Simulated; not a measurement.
# Ru/BeO/Pd: conductance against the thickness of the layer, part 6 of 6

Aim: the conductance of Ru/BeO/Pd junctions as the barrier thickens. The lower electrode is Ru hcp(0001), the upper one Pd fcc(111); the barrier is BeO wurtzite(0001) (whole bilayers). In the first transport cell, after relaxation, the nearest pair of electrode and barrier is Ru–O at 2.15 Å, along the normal, at the lower face and Pd–Be at 2.39 Å, along the normal, at the upper one. All share a net of side 2.72 Å, which strains the lower electrode by +0.0 %, the upper one by -2.4 % and the barrier by +0.4 %, against typed lattice constants near PBE's. The first steps treat the bulk electrodes alone.

PBE DFT, plane waves, PAW files (the session's first sound run).

So far. Step 10 (Conductance, atomic planes in the barrier 20, gap …): G = 4.4e5 S/m² (1/G = 2.2e6 Ω µm²), 0.021 times the step before of this kind. Apart from band edges and resonances, the largest error estimate is 30 %, from the mesh across the current. For edges and narrow resonances that could lie between the energies solved the program puts 2821 %, while dropping every other energy moves G by 0.2 %.

### Step 14. The same cell, other settings, 23 atoms

This step: PBE DFT, plane waves, PAW files; ballistic transmission by layer matching between semi-infinite leads; changed: hamiltonian.hubbard = {"sites": [{"species": "Ru", "l": "d", "u_eff": 3.0}], "double_counting": "fll"}.

System of this step: Ru/BeO/Pd. The cell holds 23 atoms: 11 Ru, 2 O, 2 Be and 8 Pd. Cell: a = 2.720 Å, b = 2.720 Å, c = 58.968 Å, α = 90.0°, β = 90.0°, γ = 120.0°. Regions: left electrode, 11 atoms (11 Ru); barrier, 4 atoms (2 O and 2 Be); right electrode, 8 atoms (8 Pd). Vacuum lies along c.

This run repeats an earlier one, its twin (the conductance run, 4 atomic planes between the electrodes), with two settings changed (hamiltonian.hubbard.sites, hamiltonian.hubbard.double_counting; files written aside). It is meant to test what a Hubbard term shifts. Where the input is shown as a difference, that is against the step before, not the twin.

Input file input.yaml:

```yaml
crystal:
  lattice:
    - [2.72, 0.0, 0.0]
    - [-1.36, 2.3555890983, 0.0]
    - [0.0, 0.0, 58.9676943255]
  atoms:
    - { symbol: Ru, position: [0.33333333, 0.66666667, 0.1187090674] }
    - { symbol: Ru, position: [0.0, 0.0, 0.1551512471] }
    - { symbol: Ru, position: [0.33333333, 0.66666667, 0.1915934269] }
    - { symbol: Ru, position: [0.0, 0.0, 0.2280356066] }
    - { symbol: Ru, position: [0.33333333, 0.66666667, 0.2644777863] }
    - { symbol: Ru, position: [0.0, 0.0, 0.3009199661] }
    - { symbol: Ru, position: [0.33333333, 0.66666667, 0.3373621458] }
    - { symbol: Ru, position: [0.0, 0.0, 0.3738043255] }
    - { symbol: Ru, position: [0.33333333, 0.66666667, 0.4102465053] }
    - { symbol: Ru, position: [0.0, 0.0, 0.446688685] }
    - { symbol: Ru, position: [0.33333333, 0.66666667, 0.4815601145] }
    - { symbol: O, position: [0.33333333, 0.66666667, 0.5179409216] }
    - { symbol: Be, position: [0.66666667, 0.33333333, 0.5260085177] }
    - { symbol: O, position: [0.66666667, 0.33333333, 0.5548233362] }
    - { symbol: Be, position: [0.33333333, 0.66666667, 0.5634858672] }
    - { symbol: Pd, position: [0.33333333, 0.66666667, 0.6039939077] }
    - { symbol: Pd, position: [0.66666667, 0.33333333, 0.6441492751] }
    - { symbol: Pd, position: [0.0, 0.0, 0.6836728847] }
    - { symbol: Pd, position: [0.33333333, 0.66666667, 0.7231964943] }
    - { symbol: Pd, position: [0.66666667, 0.33333333, 0.7627201039] }
    - { symbol: Pd, position: [0.0, 0.0, 0.8022437134] }
    - { symbol: Pd, position: [0.33333333, 0.66666667, 0.841767323] }
    - { symbol: Pd, position: [0.66666667, 0.33333333, 0.8812909326] }
kpoints:
  mp_grid: { grid: [12, 12, 1] }
scf:
  occupations: { method: fermi_dirac, width: 0.1 }
  max_iter: 150
hamiltonian:
  xc: pbe
  hubbard: { sites: [{ species: Ru, l: d, u_eff: 3.0 }], double_counting: fll }
output:
  transmission:
    kmesh: [36, 36]
    e_range: [-0.26, 0.27]
    de: 0.0375
    leads: [[4, 6], [19, 20]]
```

The run is started by

```sh
> dft run input.yaml --threads 4 --pin off --max-ram 12288MiB --backend cpu --events-out ev --progress --plain --runs-dir out
```

Numbers of over 12 decimals in the logs are rounded to 6 here.

The program printed:

```text
Ru: projections on atomic orbitals take those of the free atom [Ar 3d10] 4s2 4p6 4d7 5s1, of charge +0.00 (hamiltonian.pseudopotentials.projection_atoms); the dataset's partial waves leave at most 8.1e-6 of an orbital's norm unspanned inside its sphere
O: projections on atomic orbitals take those of the free atom [He] 2s2 2p4, of charge +0.00 (hamiltonian.pseudopotentials.projection_atoms); the dataset's partial waves leave at most 1.9e-8 of an orbital's norm unspanned inside its sphere
Be: projections on atomic orbitals take those of the free atom [He] 2s2, of charge +0.00 (hamiltonian.pseudopotentials.projection_atoms); the dataset's partial waves leave at most 1.1e-9 of an orbital's norm unspanned inside its sphere
Pd: projections on atomic orbitals take those of the free atom [Ar 3d10] 4s2 4p6 4d10, of charge +0.00 (hamiltonian.pseudopotentials.projection_atoms); the dataset's partial waves leave at most 1.0e-5 of an orbital's norm unspanned inside its sphere
Engine: dft, aarch64-unknown-linux-gnu
Pseudopotentials: kind: paw
Pseudopotential: Ru, paw, valence charge 16, recommended cutoff 420 eV (normal), Ru.paw
Pseudopotential: O, paw, valence charge 6, recommended cutoff 420 eV (normal), O.paw
Pseudopotential: Be, paw, valence charge 2, recommended cutoff 420 eV (normal), Be.paw
Pseudopotential: Pd, paw, valence charge 18, recommended cutoff 420 eV (normal), Pd.paw
Functional definition: PBE
  parameter kappa = 0.804
  parameter beta = 0.066725
  exchange = pbe_x(kappa = kappa, mu = beta*pi^2/3)
  correlation = pbe_c(beta = beta)
Crystal: 23 atoms, lattice volume = 377.818 Å³
Basis set: ecut = 420 eV, 7427 PW (Γ)
Bands: 202, of which v1, the nominal top of the filled ones, is band 168 counted from 1 (167 counted from 0)
Symmetry: 6 space group operations
Space group: P3m1 (ITA 156), of the structure as read, at distance tolerance 7.2e-5 Å
k-points: 19 of 144 (time reversal used)
Non-local potential: Ru, projectors of the file, l = 0: 3, l = 1: 2, l = 2: 2, l = 3: 1
Non-local potential: O, projectors of the file, l = 0: 2, l = 1: 2, l = 2: 1
Non-local potential: Be, projectors of the file, l = 0: 2, l = 1: 2, l = 2: 1
Non-local potential: Pd, projectors of the file, l = 0: 2, l = 1: 2, l = 2: 2, l = 3: 1
PAW form: soft (Blöchl's): semilocal exchange-correlation on the pseudo side does not see the compensation charge
PAW one-centre angular grid: Ru, 590 points (default); XC on 64 Gauss nodes
PAW one-centre angular grid: O, 110 points (default); XC on 64 Gauss nodes
PAW one-centre angular grid: Be, 110 points (default); XC on 64 Gauss nodes
PAW one-centre angular grid: Pd, 590 points (default); XC on 64 Gauss nodes
Initial density: superposition of atomic densities (neutral atoms: chi_scale 0, normalization atom)
[...]
SCF iter   9: F=—  HF=-121738.657722 eV  |F-HF|=—  |Δ(HF+E_count)|=   4.64e-4  Δρ=4.05e-3  dr2=1.75e0  ethr=3.10e-3  ⟨swp⟩=1.2  Hψ=4225  notcnv=0  defer=139
[...]
SCF iter  19: F=—  HF=-121738.642957 eV  |F-HF|=—  |Δ(HF+E_count)|=   1.81e-4  Δρ=1.88e-5  dr2=6.34e-6  ethr=3.36e-9  ⟨swp⟩=2.2  Hψ=5827  notcnv=0  defer=153
SCF iter  20: F=—  HF=-121738.642958 eV  |F-HF|=—  |Δ(HF+E_count)|=   2.07e-7  Δρ=1.07e-5  dr2=3.36e-6  ethr=1.89e-9  ⟨swp⟩=2.1  Hψ=4318  notcnv=0  defer=153
SCF iter  21: F=—  HF=-121738.642958 eV  |F-HF|=—  |Δ(HF+E_count)|=   1.33e-7  Δρ=6.09e-6  dr2=9.38e-7  ethr=9.99e-10  ⟨swp⟩=2.2  Hψ=4330  notcnv=0  defer=153
SCF iter  22: F=—  HF=-121738.642958 eV  |F-HF|=—  |Δ(HF+E_count)|=   5.96e-8  Δρ=4.50e-6  dr2=1.59e-7  ethr=2.79e-10  ⟨swp⟩=2.4  Hψ=4881  notcnv=0  defer=153
SCF iter  23: F=-121738.642958 eV  HF=-121738.642958 eV  |F-HF|=6.32e-8  |Δ(HF+E_count)|=   1.06e-8  Δρ=2.12e-6  dr2=6.96e-8  ethr=2.98e-11  ⟨swp⟩=13.1  Hψ=11906  notcnv=0
SCF 1 converged in 23 iterations: F = -121738.642958 eV  dr2 = 6.96e-8
[...]
WARN: output.transmission: not made: transmission: the Hubbard projectors on the atom 5 (counted from 0) do not fall off within 12 Å along the current: a higher cutoff may end them, or hamiltonian.hubbard.projectors: atomic, which wants another U. The run goes on to what it still can, and will not end as completed
SCF converged after 23 iterations
Free energy (F): -121738.642958 eV
Harris-Foulkes:  -121738.642958 eV  (|F-HF|=6.32e-8)
Internal energy: -121737.845685 eV  (E = F + TS)
E sigma→0 (E₀):  -121738.244321 eV
Entropy (-TS):   -0.797273 eV (-34.664 meV/atom)
Fermi energy:    14.798444 eV
--- Per-component energies (eV) ---
  E_band       = -3754.413430
  E_kinetic    = 10167.620144
  E_local      = -541014.520157  (includes V_loc(G=0)·N_el)
  E_nonlocal   = 5624.658812
  E_hartree    = 265614.050123
  E_xc         = -3630.609780
  E_vxc        = -4551.651850  (∫ρ·V_xc dr)
  E_hubbard    = 33.020843  (on-site DFT+U / exact-exchange correction)
  E_vhub       = -52.963537  (the Hubbard potential's part of the band-sum identity)
  E_paw        = -68510.513947  (= ΣΔE_a)
  E_vpaw       = -5155.694252  (= ΣTr[D̂ρ^β])
  E_aug_tail   = 0.004624  (compensation charges beyond the density's cutoff)
  E_ewald      = 209978.443654
  E_smearing   = -0.797273  (= −TS)
  E_closure    = 0.000000  (closes the sum)
  Σ components = -121738.642958   (vs F -121738.642958, Δ=0.00e0)
--- Band table (eV; the first three rows and the last of 19) ---
  k-point 0: bands = [... 164 lower, 13.8966, 13.8966, 14.0894, 14.0894, 14.1064, 14.1118, 14.1118, 14.2940, ... 30 higher]
  k-point 1: bands = [... 164 lower, 13.7337, 13.7345, 13.8137, 13.8947, 13.9981, 14.0248, 14.0555, 14.1116, ... 30 higher]
  k-point 2: bands = [... 164 lower, 13.5660, 13.5776, 13.6835, 13.7227, 13.7469, 13.8742, 13.9830, 13.9997, ... 30 higher]
  k-point 18: bands = [... 164 lower, 14.5731, 15.0160, 15.5083, 15.5855, 15.7829, 15.7892, 15.8325, 15.8344, ... 30 higher]
Occupation matrices written to <dir>
Error: transmission: the Hubbard projectors on the atom 5 (counted from 0) do not fall off within 12 Å along the current: a higher cutoff may end them, or hamiltonian.hubbard.projectors: atomic, which wants another U
```

The job ended after 1.7 min (4 threads of Arm Neoverse V2, shared host; peak memory 2.7 GiB).

The run ended with an error after its SCF cycle had converged; no result of it is taken.

The program's message: “Error: transmission: the Hubbard projectors on the atom 5 (counted from 0) do not fall off within 12 Å along the current: a higher cutoff may end them, or hamiltonian.hubbard.projectors: atomic, which …”

### Step 15. Results

```
1/G at 7.22 Å gap : 0.147 Ω um²
1/G at 24.8 Å gap : 2.2e6 Ω um²
decay constant β  : 0.93 Å⁻¹
```

In words: A fit of ln G against d gives β = 0.93 Å⁻¹, and step by step the slopes are 1.05, 0.94, 0.89 and 0.88 Å⁻¹. They agree within a fifth, so G falls as one exponential, by a factor of ten every 2.5 Å. At the Fermi level the layers of the barrier in the wide-window run (8 planes) hold from 1.5e-4 to 0.041 states an eV and atom. A semilocal functional narrows gaps, which tends to make the decay too slow. For band edges and narrow resonances between the energies solved the program's estimate reaches 2821 %, so such features can't be ruled out. The program's largest other error estimate on these conductances is 57 %, from the leads' potential steps, in the run that gave 6.8e10 S/m². In 5 of these 5 runs a lead's potential steps by more than 25 meV, which the program flags as too much. No spin-orbit coupling, phonons, disorder or image charges enter; the interfaces are ordered, one cell wide and lattice-matched by strain. Semilocal gaps are too small, which can bring a band edge of the barrier nearer to the Fermi level than it is.

[Logs are printed without paths, hosts, clocks, repeated set-up lines and the standing remarks that a program may print on its own settings, such as how far it seeks lower states.]

[Hosts, paths, dates, database ids (printed as entryN), source tags and the programs' standing remarks are cut or masked in the printed files.]
